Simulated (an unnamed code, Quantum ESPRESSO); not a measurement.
# Pt: work function by face, part 3 of 6

Which face of Pt holds its electrons most tightly, and does packing explain the order?

Quantum ESPRESSO 7.5; plane-wave DFT, PBE, GBRV ultrasoft pseudopotentials; geometry and cross-check by the unnamed code with PAW datasets.

So far. Step 2 (Geometry from the unnamed code of (111)): The relaxation lowers the energy by 11 meV an atom. Held were the atoms numbered 3; the forces quoted are those on the free ones. Step 6 (Potential by pp.x of (111)): On (111) the work function under PBEsol lies +0.14 eV from PBE's.

## Step 7: Relaxation with the unnamed code of (100)

Level of this step: plane-wave DFT, PBE, unnamed-code PAW (unnamed code).

File input.yaml:

```yaml
crystal:
  lattice:
    - [2.7718585823, 0.0, 0.0]
    - [0.0, 2.7718585823, 0.0]
    - [0.0, 0.0, 23.84]
  atoms:
    - { symbol: Pt, position: [0.0, 0.0, 0.3355704698] }
    - { symbol: Pt, position: [0.5, 0.5, 0.4177852349] }
    - { symbol: Pt, position: [0.0, 0.0, 0.5] }
    - { symbol: Pt, position: [0.5, 0.5, 0.5822147651] }
    - { symbol: Pt, position: [0.0, 0.0, 0.6644295302] }
kpoints:
  mp_grid: { grid: [12, 12, 1] }
hamiltonian:
  xc: pbe
scf:
  occupations: { method: fermi_dirac, width: 0.1 }
  convergence: { dr2_threshold: 1.0e-08 }
efield:
  axis: 3
  dipole_correction: true
  ramp_position: 0.97
  ramp_width: 0.04
relax:
  f_tol: 0.01
  constraints: [{ sites: [2] }]
output:
  write_potential: true
  write_density: true
  volumetric_format: npy
```

Started as:

```bash
dft run input.yaml --threads 4 --pin off --max-ram 8192MiB --backend cpu --events-out ev --progress --plain --runs-dir out
```

Numbers of over 12 decimals in the logs are rounded to 6 here.

Output:

```text
[...]
Crystal: 5 atoms, lattice volume = 183.167 Å³
Basis set: ecut = 420 eV, 3651 PW (Γ), exchange–correlation on 40×40×320 points (8 copies of the dense FFT grid, shifted against one another)
Bands: 54, of which v1, the nominal top of the filled ones, is band 45 counted from 1 (44 counted from 0)
Symmetry: 8 space group operations
k-points: 28 of 144
[...]
SCF iter   1: F=—  HF=-62613.532136 eV  |F-HF|=—  |Δ(HF+E_count)|=         —  Δρ=1.28e-2  dr2=2.98e0  ethr=1.77e-3  p=-0.000 e·Å  D=-1.28e-4 V/Å  ΔV_dip=0.00 eV  dr2_dipole=2.50e-5  V_vac-E_F(+/−)=5.14/5.14 eV  ⟨swp⟩=8.2  Hψ=6655  notcnv=0  defer=12
[...]
SCF iter  10: F=-62613.452300 eV  HF=-62613.452300 eV  |F-HF|=2.09e-9  |Δ(HF+E_count)|=   3.08e-8  Δρ=7.23e-7  dr2=1.06e-9  ethr=1.11e-11  p=0.000 e·Å  D=7.28e-7 V/Å  ΔV_dip=-0.00 eV  dr2_dipole=1.78e-11  V_vac-E_F(+/−)=5.67/5.67 eV  ⟨swp⟩=10.1  Hψ=10782  notcnv=0
SCF 1 converged in 10 iterations: F = -62613.452300 eV  dr2 = 1.06e-9
[...]
relax step   1: F+E_penalty+E_count = -62613.45230010 eV  Δ(F+E_penalty+E_count) = +0.000e0 eV  max|allowed force component| = 2.551e-1 eV/Å  Δτ_max = 0.0000 Å  (10 SCF iters, accepted)
[...]
SCF iter  11: F=-62613.447922 eV  HF=-62613.447922 eV  |F-HF|=5.38e-10  |Δ(HF+E_count)|=   1.19e-8  Δρ=4.25e-7  dr2=1.55e-9  ethr=1.11e-11  p=0.000 e·Å  D=3.35e-7 V/Å  ΔV_dip=-0.00 eV  dr2_dipole=1.14e-12  V_vac-E_F(+/−)=5.70/5.70 eV  ⟨swp⟩=9.3  Hψ=9829  notcnv=0
SCF 2 converged in 11 iterations: F = -62613.447922 eV  dr2 = 1.55e-9
[...]
relax step   2: F+E_penalty+E_count = -62613.44792191 eV  Δ(F+E_penalty+E_count) = +4.378e-3 eV  max|allowed force component| = 1.988e-1 eV/Å  Δτ_max = 0.1602 Å  (11 SCF iters, rejected (line search))
SCF iter   1: F=—  HF=-62613.487666 eV  |F-HF|=—  |Δ(HF+E_count)|=         —  Δρ=6.97e-3  dr2=4.82e-2  ethr=6.25e-4  p=-0.000 e·Å  D=-1.60e-7 V/Å  ΔV_dip=0.00 eV  dr2_dipole=9.95e-10  V_vac-E_F(+/−)=5.64/5.64 eV  ⟨swp⟩=4.8  Hψ=4152  notcnv=0  defer=37
[...]
SCF iter   9: F=-62613.477172 eV  HF=-62613.477172 eV  |F-HF|=6.01e-9  |Δ(HF+E_count)|=   7.08e-8  Δρ=1.46e-6  dr2=6.29e-9  ethr=1.11e-11  p=0.000 e·Å  D=5.07e-7 V/Å  ΔV_dip=-0.00 eV  dr2_dipole=2.14e-10  V_vac-E_F(+/−)=5.68/5.68 eV  ⟨swp⟩=9.1  Hψ=11652  notcnv=0
SCF 3 converged in 9 iterations: F = -62613.477172 eV  dr2 = 6.29e-9
relax step   3: F+E_penalty+E_count = -62613.47717203 eV  Δ(F+E_penalty+E_count) = -2.487e-2 eV  max|allowed force component| = 3.217e-2 eV/Å  Δτ_max = 0.0684 Å  (9 SCF iters, accepted)
SCF iter   1: F=—  HF=-62613.477390 eV  |F-HF|=—  |Δ(HF+E_count)|=         —  Δρ=5.50e-4  dr2=5.17e-4  ethr=2.70e-6  p=0.000 e·Å  D=4.85e-7 V/Å  ΔV_dip=-0.00 eV  dr2_dipole=3.77e-10  V_vac-E_F(+/−)=5.68/5.68 eV  ⟨swp⟩=3.0  Hψ=3282  notcnv=0  defer=32
[...]
SCF iter   7: F=-62613.477336 eV  HF=-62613.477336 eV  |F-HF|=3.35e-10  |Δ(HF+E_count)|=   1.48e-8  Δρ=1.34e-6  dr2=6.01e-9  ethr=1.11e-11  p=-0.000 e·Å  D=-5.52e-9 V/Å  ΔV_dip=0.00 eV  dr2_dipole=3.34e-10  V_vac-E_F(+/−)=5.68/5.68 eV  ⟨swp⟩=8.8  Hψ=11303  notcnv=0
SCF 4 converged in 7 iterations: F = -62613.477336 eV  dr2 = 6.01e-9
relax step   4: F+E_penalty+E_count = -62613.47733595 eV  Δ(F+E_penalty+E_count) = -1.639e-4 eV  max|allowed force component| = 8.936e-3 eV/Å  Δτ_max = 0.0060 Å  (7 SCF iters, accepted)
NSCF: frozen V_eff on 28 k-points
[...]
WARN: The output density's exchange-correlation potential varies sharply where the density is thin. Do not read a vacuum level from v_tot or v_xc, or from such a field of the output density. On a cell that repeats whose density bears no net charge and no dipole along the vacuum's axis use v_es (v_loc + v_h of the components); under efield.dipole_correction with no amplitude use v_es + v_field, which holds any externa [...]
SCF converged after 7 iterations
Free energy (F): -62613.477336 eV
[...]
Internal energy: -62613.197914 eV  (E = F + TS)
E sigma→0 (E₀):  -62613.337625 eV
Entropy (-TS):   -0.279422 eV (-55.884 meV/atom)
Fermi energy:    6.236785 eV
Dipole field:    D = 0.000026 V/Å  (p = 0.000026 e·Å, saw-weighted, corrected)
Work function:   Φ+ = 5.6819 eV   Φ− = 5.6825 eV
[...]
--- Forces (eV/Å), atoms counted from 1 ---
  atom   1  Pt     0.00000000     0.00000000    -0.00299940
  atom   2  Pt    -0.00000000     0.00000000     0.00893597
  atom   3  Pt    -0.00000000     0.00000000     0.00000528
  atom   4  Pt     0.00000000     0.00000000    -0.00893009
  atom   5  Pt    -0.00000000     0.00000000     0.00298770
  max |Σ_I F_I| component: 5.45e-7 eV/Å
--- Band table (eV; the first three rows and the last of 28) ---
  k-point 0: bands = [... 41 lower, 5.3129, 5.7771, 5.9171, 5.9171, 6.2993, 6.3812, 6.5436, 6.5436, ... 5 higher]
  k-point 1: bands = [... 41 lower, 5.3890, 5.4302, 5.4485, 6.0806, 6.1341, 6.1398, 6.2727, 6.5846, ... 5 higher]
  k-point 2: bands = [... 41 lower, 5.0490, 5.2184, 5.3466, 5.9019, 5.9863, 6.3594, 6.4758, 6.5369, ... 5 higher]
  k-point 27: bands = [... 41 lower, 6.8330, 6.8343, 7.3718, 7.3719, 9.3256, 9.3256, 11.5330, 11.5330, ... 5 higher]
--- Relaxed structure (4 steps of the walk, 3 accepted, 0 SCFs on fresh bases) ---
  F+E_penalty+E_count = -62613.47733595 eV   max|allowed force component| = 8.936e-3 eV/Å
  atoms:
    - { symbol: Pt, position: [0, 0.0, 0.332477] }
    - { symbol: Pt, position: [0.5, 0.5, 0.415399] }
    - { symbol: Pt, position: [0.0, 0.0, 0.500000] }
    - { symbol: Pt, position: [0.5, 0.5, 0.584602] }
    - { symbol: Pt, position: [0, 0.0, 0.667524] }
```

Run time: 25 s. Hardware: 4 threads of Arm Neoverse V2, shared host; peak memory 0.57 GiB; 95 s of CPU time.

The steps of the relaxation:

```
step  energy less that of the first step (eV)  largest force component (eV/Å)
   1                                   0.0000                          0.2551
   2                                   0.0044                          0.1988
   3                                  -0.0249                          0.0322
   4                                  -0.0250                          0.0089
```

Relaxation step 2 was tried and not accepted.

The atoms that moved most (Å):

```
atom     dx     dy      dz  length
 Pt5  0.000  0.000   0.074   0.074
 Pt1  0.000  0.000  -0.074   0.074
 Pt4  0.000  0.000   0.057   0.057
 Pt2  0.000  0.000  -0.057   0.057
```

The relaxation lowers the energy by 5 meV an atom. Held were the atoms numbered 3; the forces quoted are those on the free ones.

Numbers from this step:

| Item | Value |
| --- | --- |
| free energy | -62613.4773 eV |
| energy at zero smearing | -62613.3376 eV |
| smearing term TS | 0.2794 eV |
| Fermi energy | 6.237 eV |
| symmetry operations | 8 |
| work function of the upper face | 5.682 eV |
| work function of the lower face | 5.683 eV |
| dipole along the normal | 2.60e-5 e·Å |

## Step 8: Ground state of (100), PBE

Level of this step: plane-wave DFT, PBE, GBRV ultrasoft pseudopotentials (Quantum ESPRESSO 7.5).

File 100.pbe.in:

```
&control
  prefix = '100.pbe'
  outdir = './out'
  pseudo_dir = './pseudo'
  calculation = 'scf'
  tprnfor = .true.
/
&system
  ibrav = 0
  nat = 5
  ntyp = 1
  ecutwfc = 40
  ecutrho = 200
  occupations = 'smearing'
  smearing = 'mv'
  degauss = 0.02
/
&electrons
  conv_thr = 1e-07
  mixing_beta = 0.4
  electron_maxstep = 120
  mixing_mode = 'local-TF'
/
ATOMIC_SPECIES
  Pt  195.0840  pt_pbe_v1.4.uspp.F.UPF
CELL_PARAMETERS angstrom
  2.77185858230000 0.00000000000000 0.00000000000000
  0.00000000000000 2.77185858230000 0.00000000000000
  0.00000000000000 0.00000000000000 23.84000000000000
ATOMIC_POSITIONS crystal
  Pt  0.000000000000 0.000000000000 0.332476506582
  Pt  0.500000000000 0.500000000000 0.415398505219
  Pt  0.000000000000 0.000000000000 0.500000000000
  Pt  0.500000000000 0.500000000000 0.584601508662
  Pt  0.000000000000 0.000000000000 0.667523540483
K_POINTS automatic
  12 12 1 0 0 0
```

Started as:

```bash
OMP_NUM_THREADS=1 mpirun -n 4 pw.x -nk 4 -in 100.pbe.in > 100.pbe.out
```

Output:

```text
[banner, memory and clock lines left out]
Program PWSCF v.7.5 starts
[citation notice left out]

[...]
Message from routine setup:
[...]
bravais-lattice index     =            0
     lattice parameter (alat)  =       5.2381  a.u.
     unit-cell volume          =    1236.0755 (a.u.)^3
     number of atoms/cell      =            5
     number of atomic types    =            1
     number of electrons       =        80.00
     number of Kohn-Sham states=           48
     kinetic-energy cutoff     =      40.0000  Ry
     charge density cutoff     =     200.0000  Ry
     scf convergence threshold =      1.0E-07
     mixing beta               =       0.4000
     number of iterations used =            8  local-TF  mixing
     Exchange-correlation=  SLA  PW   PBX  PBC
                           (   1   4   3   4   0   0   0)

[...]
PseudoPot. # 1 for Pt read from file:
     ./pseudo/pt_pbe_v1.4.uspp.F.UPF
     Pseudo is Ultrasoft + core correction, Zval = 16.0
     Generated by new atomic code, or converted to UPF format
     Using radial grid of  985 points,  6 beta functions with:
                l(1) =   0
                l(2) =   0
                l(3) =   1
                l(4) =   1
                l(5) =   2
                l(6) =   2
     Q(r) pseudized with  8 coefficients,  rinner =    1.300   1.300   1.300
                                                       1.300   1.300

     atomic species   valence    mass     pseudopotential
     Pt               16.00   195.08400     Pt( 1.00)

     16 Sym. Ops., with inversion, found

[...]
number of k points=    28  Marzari-Vanderbilt smearing, width (Ry)=  0.0200
[...]
Dense  grid:    59119 G-vectors     FFT dimensions: (  24,  24, 216)

     Smooth grid:    42353 G-vectors     FFT dimensions: (  24,  24, 192)

     Initial potential from superposition of free atoms

     starting charge      77.4999, renormalised to      80.0000

     negative rho (up, down):  9.676E-01 0.000E+00
     Starting wfcs are   60 randomized atomic wfcs

     Self-consistent Calculation

     iteration #  1     ecut=    40.00 Ry     beta= 0.40
     Davidson diagonalization with overlap
     ethr =  1.00E-02,  avg # of iterations =  5.7

     negative rho (up, down):  9.164E-01 0.000E+00

     total energy              =   -1053.52489732 Ry
     estimated scf accuracy    <      12.86705989 Ry

     iteration #  2     ecut=    40.00 Ry     beta= 0.40
[...]
negative rho (up, down):  8.925E-01 0.000E+00

[...]
total energy              =   -1053.24414961 Ry
     estimated scf accuracy    <       1.92312762 Ry

     iteration #  3     ecut=    40.00 Ry     beta= 0.40
[...]
negative rho (up, down):  8.955E-01 0.000E+00

[...]
total energy              =   -1053.31260572 Ry
     estimated scf accuracy    <       0.20353780 Ry

     iteration #  4     ecut=    40.00 Ry     beta= 0.40
[...]
negative rho (up, down):  9.115E-01 0.000E+00

[...]
total energy              =   -1053.34626737 Ry
     estimated scf accuracy    <       0.00806990 Ry

     iteration #  5     ecut=    40.00 Ry     beta= 0.40
[...]
negative rho (up, down):  9.258E-01 0.000E+00

[...]
total energy              =   -1053.34617990 Ry
     estimated scf accuracy    <       0.00238188 Ry

     iteration #  6     ecut=    40.00 Ry     beta= 0.40
[...]
negative rho (up, down):  9.225E-01 0.000E+00

[...]
total energy              =   -1053.34579381 Ry
     estimated scf accuracy    <       0.00219441 Ry

[...]
iteration # 13     ecut=    40.00 Ry     beta= 0.40
[...]
negative rho (up, down):  9.007E-01 0.000E+00

[...]
total energy              =   -1053.34462582 Ry
     estimated scf accuracy    <       0.00000279 Ry

     iteration # 14     ecut=    40.00 Ry     beta= 0.40
[...]
negative rho (up, down):  9.006E-01 0.000E+00

[...]
total energy              =   -1053.34462628 Ry
     estimated scf accuracy    <       0.00000055 Ry

     iteration # 15     ecut=    40.00 Ry     beta= 0.40
[...]
negative rho (up, down):  9.005E-01 0.000E+00

[...]
total energy              =   -1053.34462629 Ry
     estimated scf accuracy    <       0.00000020 Ry

     iteration # 16     ecut=    40.00 Ry     beta= 0.40
[...]
negative rho (up, down):  9.005E-01 0.000E+00

[...]
End of self-consistent calculation

          k = 0.0000 0.0000 0.0000 (  5347 PWs)   bands (ev):

   -47.0324 -46.8829 -46.8124 -46.8124 -46.7553 -46.7097 -46.7097 -46.6837
   -46.6837 -46.1204 -46.1204 -46.1204 -46.1204 -46.0407 -46.0401  -3.6354
    -2.4005  -1.0586  -0.5183  -0.3278  -0.2636   0.2261   0.9639   1.7274
     2.0200   2.5694   2.5694   3.2158   3.3284   3.3284   3.6224   4.1136
     4.3029   4.4144   4.4144   4.5812   4.9668   5.4177   5.5693   5.5693
     5.9519   6.0308   6.1866   6.1866   6.5335   7.6884  10.9147  11.4366

          k = 0.0000 0.0833 0.0000 (  5311 PWs)   bands (ev):

   -47.0276 -46.8932 -46.8166 -46.8096 -46.7690 -46.7149 -46.7082 -46.7019
   -46.6836 -46.1367 -46.1366 -46.1193 -46.1192 -46.0391 -46.0387  -3.4564
    -2.2419  -0.9181  -0.3869  -0.2083  -0.1245   0.3350   1.0439   1.7796
     2.1145   2.5080   2.6120   2.8207   3.2976   3.3377   3.6939   3.9839
     4.1145   4.2248   4.5213   4.9224   5.0400   5.0737   5.1047   5.7284
     5.7847   5.7926   5.9205   6.2282   7.1754   8.4896  11.0504  11.5897

[...]
the Fermi energy is     5.8797 ev

!    total energy              =   -1053.34462632 Ry
     estimated scf accuracy    <       0.00000002 Ry
     smearing contrib. (-TS)   =      -0.00019771 Ry
     internal energy E=F+TS    =   -1053.34442860 Ry

     The total energy is F=E-TS. E is the sum of the following terms:
     one-electron contribution =   -7648.38074966 Ry
     hartree contribution      =    3848.96664557 Ry
     xc contribution           =    -284.30051809 Ry
     ewald contribution        =    3030.37019357 Ry

     convergence has been achieved in  16 iterations

     negative rho (up, down):  9.005E-01 0.000E+00

     Forces acting on atoms (cartesian axes, Ry/au):

     atom    1 type  1   force =     0.00000000    0.00000000    0.00139479
     atom    2 type  1   force =     0.00000000    0.00000000    0.00068247
     atom    3 type  1   force =     0.00000000    0.00000000    0.00000000
     atom    4 type  1   force =     0.00000000    0.00000000   -0.00068247
     atom    5 type  1   force =     0.00000000    0.00000000   -0.00139479

     Total force =     0.002196     Total SCF correction =     0.001257
     SCF correction compared to forces is large: reduce conv_thr to get better values

[...]
```

Read from the output:

```
free energy  : -14331.4837 eV
Fermi energy : 5.880 eV
```

## Step 9: Electrostatic potential of (100)

File 100.pbe.pot.in:

```
&inputpp
  prefix = '100.pbe'
  outdir = './out'
  filplot = '100.pbe.pot.dat'
  plot_num = 11
/
```

Started as:

```bash
OMP_NUM_THREADS=1 mpirun -n 4 pp.x -in 100.pbe.pot.in > 100.pbe.pot.out
```

Output:

```text
[banner, memory and clock lines left out]
Program POST-PROC v.7.5 starts
[citation notice left out]

[...]
./out/100.pbe.save/

[...]
negative rho (up, down):  9.005E-01 0.000E+00

     Calling punch_plot, plot_num =  11
     Writing data to file  100.pbe.pot.dat
     Message from routine chdens:
     namelist plot not found or invalid, exiting
```

Read from the output:

* work function of the upper face: 5.706 eV
* slope of the potential above: 1.85e-4 eV/Å
* upper vacuum line continued to the top atoms, over the Fermi level: 5.705 eV
* work function of the lower face: 5.706 eV
* slope of the potential below: -9.71e-5 eV/Å
* lower vacuum line continued to the bottom atoms, over the Fermi level: 5.705 eV

The potential energy, planar mean oscillates, so the rows of the table below give means over windows of 1.99 Å about each position, cut where the curve ends. Its maxima inside the range that stand out by 2 % of the span (Å: eV): 8.9: -2.10, 10.9: -1.96, 12.9: -1.96, 14.9: -2.10. Its minima: 7.9: -20.9, 9.9: -21.2, 11.9: -21.3, 13.9: -21.2, 15.9: -20.9.

Electrostatic potential energy of an electron; zero at the Fermi level. The potential energy, planar mean by z; means over each step:

```
z (Å)  potential energy, planar mean (eV)
 0.99                                5.71
 2.98                                5.71
 4.97                                5.66
 6.96                               -3.60
 8.95                               -12.0
10.94                               -11.8
12.93                               -11.8
14.92                               -12.0
16.91                               -3.08
18.90                                5.66
20.89                                5.71
22.88                                5.71
```

## Step 10: Ground state of (100), PBEsol

Level of this step: plane-wave DFT, PBEsol, GBRV ultrasoft pseudopotentials (Quantum ESPRESSO 7.5).

100.pbesol.in, as its differences from the input of step 8:

```diff
@@ -1,3 +1,3 @@
 &control
-  prefix = '100.pbe'
+  prefix = '100.pbesol'
   outdir = './out'
@@ -24,3 +24,3 @@
 ATOMIC_SPECIES
-  Pt  195.0840  pt_pbe_v1.4.uspp.F.UPF
+  Pt  195.0840  pt_pbesol_v1.4.uspp.F.UPF
 CELL_PARAMETERS angstrom
```

Started as:

```bash
OMP_NUM_THREADS=1 mpirun -n 4 pw.x -nk 4 -in 100.pbesol.in > 100.pbesol.out
```

Output:

```text
[banner, memory and clock lines left out]
Program PWSCF v.7.5 starts
[...]
Message from routine setup:
[...]
number of electrons       =        80.00
     number of Kohn-Sham states=           48
     kinetic-energy cutoff     =      40.0000  Ry
     charge density cutoff     =     200.0000  Ry
[...]
number of k points=    28  Marzari-Vanderbilt smearing, width (Ry)=  0.0200
[...]
Dense  grid:    59119 G-vectors     FFT dimensions: (  24,  24, 216)
[...]
negative rho (up, down):  9.580E-01 0.000E+00
     Starting wfcs are   60 randomized atomic wfcs
[...]
negative rho (up, down):  9.067E-01 0.000E+00
[...]
estimated scf accuracy    <      12.79132457 Ry
[...]
negative rho (up, down):  8.835E-01 0.000E+00
[...]
estimated scf accuracy    <       1.99237583 Ry
[...]
negative rho (up, down):  8.877E-01 0.000E+00
[...]
estimated scf accuracy    <       0.19857080 Ry
[...]
negative rho (up, down):  9.040E-01 0.000E+00
[...]
estimated scf accuracy    <       0.00831399 Ry
[...]
negative rho (up, down):  9.184E-01 0.000E+00
[...]
estimated scf accuracy    <       0.00271838 Ry
[...]
negative rho (up, down):  9.145E-01 0.000E+00
[...]
estimated scf accuracy    <       0.00263509 Ry
[...]
negative rho (up, down):  9.189E-01 0.000E+00
[...]
estimated scf accuracy    <       0.00129852 Ry
[...]
negative rho (up, down):  9.087E-01 0.000E+00
[...]
estimated scf accuracy    <       0.00194486 Ry
[...]
negative rho (up, down):  9.055E-01 0.000E+00
[...]
estimated scf accuracy    <       0.00092151 Ry
[...]
negative rho (up, down):  8.922E-01 0.000E+00
[...]
estimated scf accuracy    <       0.00063637 Ry
[...]
negative rho (up, down):  8.910E-01 0.000E+00
[...]
estimated scf accuracy    <       0.00003813 Ry
[...]
negative rho (up, down):  8.913E-01 0.000E+00
[...]
estimated scf accuracy    <       0.00000353 Ry
[...]
negative rho (up, down):  8.911E-01 0.000E+00
[...]
estimated scf accuracy    <       0.00000058 Ry
[...]
negative rho (up, down):  8.909E-01 0.000E+00
[...]
the Fermi energy is     5.7334 ev
!    total energy              =   -1052.59731952 Ry
     estimated scf accuracy    <       0.00000008 Ry
     smearing contrib. (-TS)   =      -0.00028049 Ry
     internal energy E=F+TS    =   -1052.59703904 Ry
[...]
one-electron contribution =   -7648.68382376 Ry
     hartree contribution      =    3848.67559909 Ry
     xc contribution           =    -282.95900793 Ry
     ewald contribution        =    3030.37019357 Ry
     convergence has been achieved in  14 iterations
     negative rho (up, down):  8.909E-01 0.000E+00
[...]
Total force =     0.030374     Total SCF correction =     0.001911
[...]
```

Read from the output:

* free energy: -14321.3161 eV
* Fermi energy: 5.733 eV

## Step 11: Potential by pp.x of (100)

File 100.pbesol.pot.in:

```
&inputpp
  prefix = '100.pbesol'
  outdir = './out'
  filplot = '100.pbesol.pot.dat'
  plot_num = 11
/
```

Started as:

```bash
OMP_NUM_THREADS=1 mpirun -n 4 pp.x -in 100.pbesol.pot.in > 100.pbesol.pot.out
```

This step gave:

```
work function of the upper face                                       : 5.834 eV
slope of the potential above                                          : 1.70e-4 eV/Å
upper vacuum line continued to the top atoms, over the Fermi level    : 5.833 eV
work function of the lower face                                       : 5.834 eV
slope of the potential below                                          : -8.57e-5 eV/Å
lower vacuum line continued to the bottom atoms, over the Fermi level : 5.833 eV
```

On (100) the work function under PBEsol lies +0.13 eV from PBE's.

(Part 3 of 6 ends here.)

[Logs are printed without paths, hosts, clocks, repeated set-up lines and the standing remarks that a program may print on its own settings, such as how far it seeks lower states.]

[Hosts, paths, dates, database ids (printed as entryN), source tags and the programs' standing remarks are cut or masked in the printed files.]

[Maps of the electrostatic potential energy from the unnamed code leave out the sawtooth potential of an applied field or a dipole correction, so their vacuum need not be flat; planar profiles and work functions include it.]
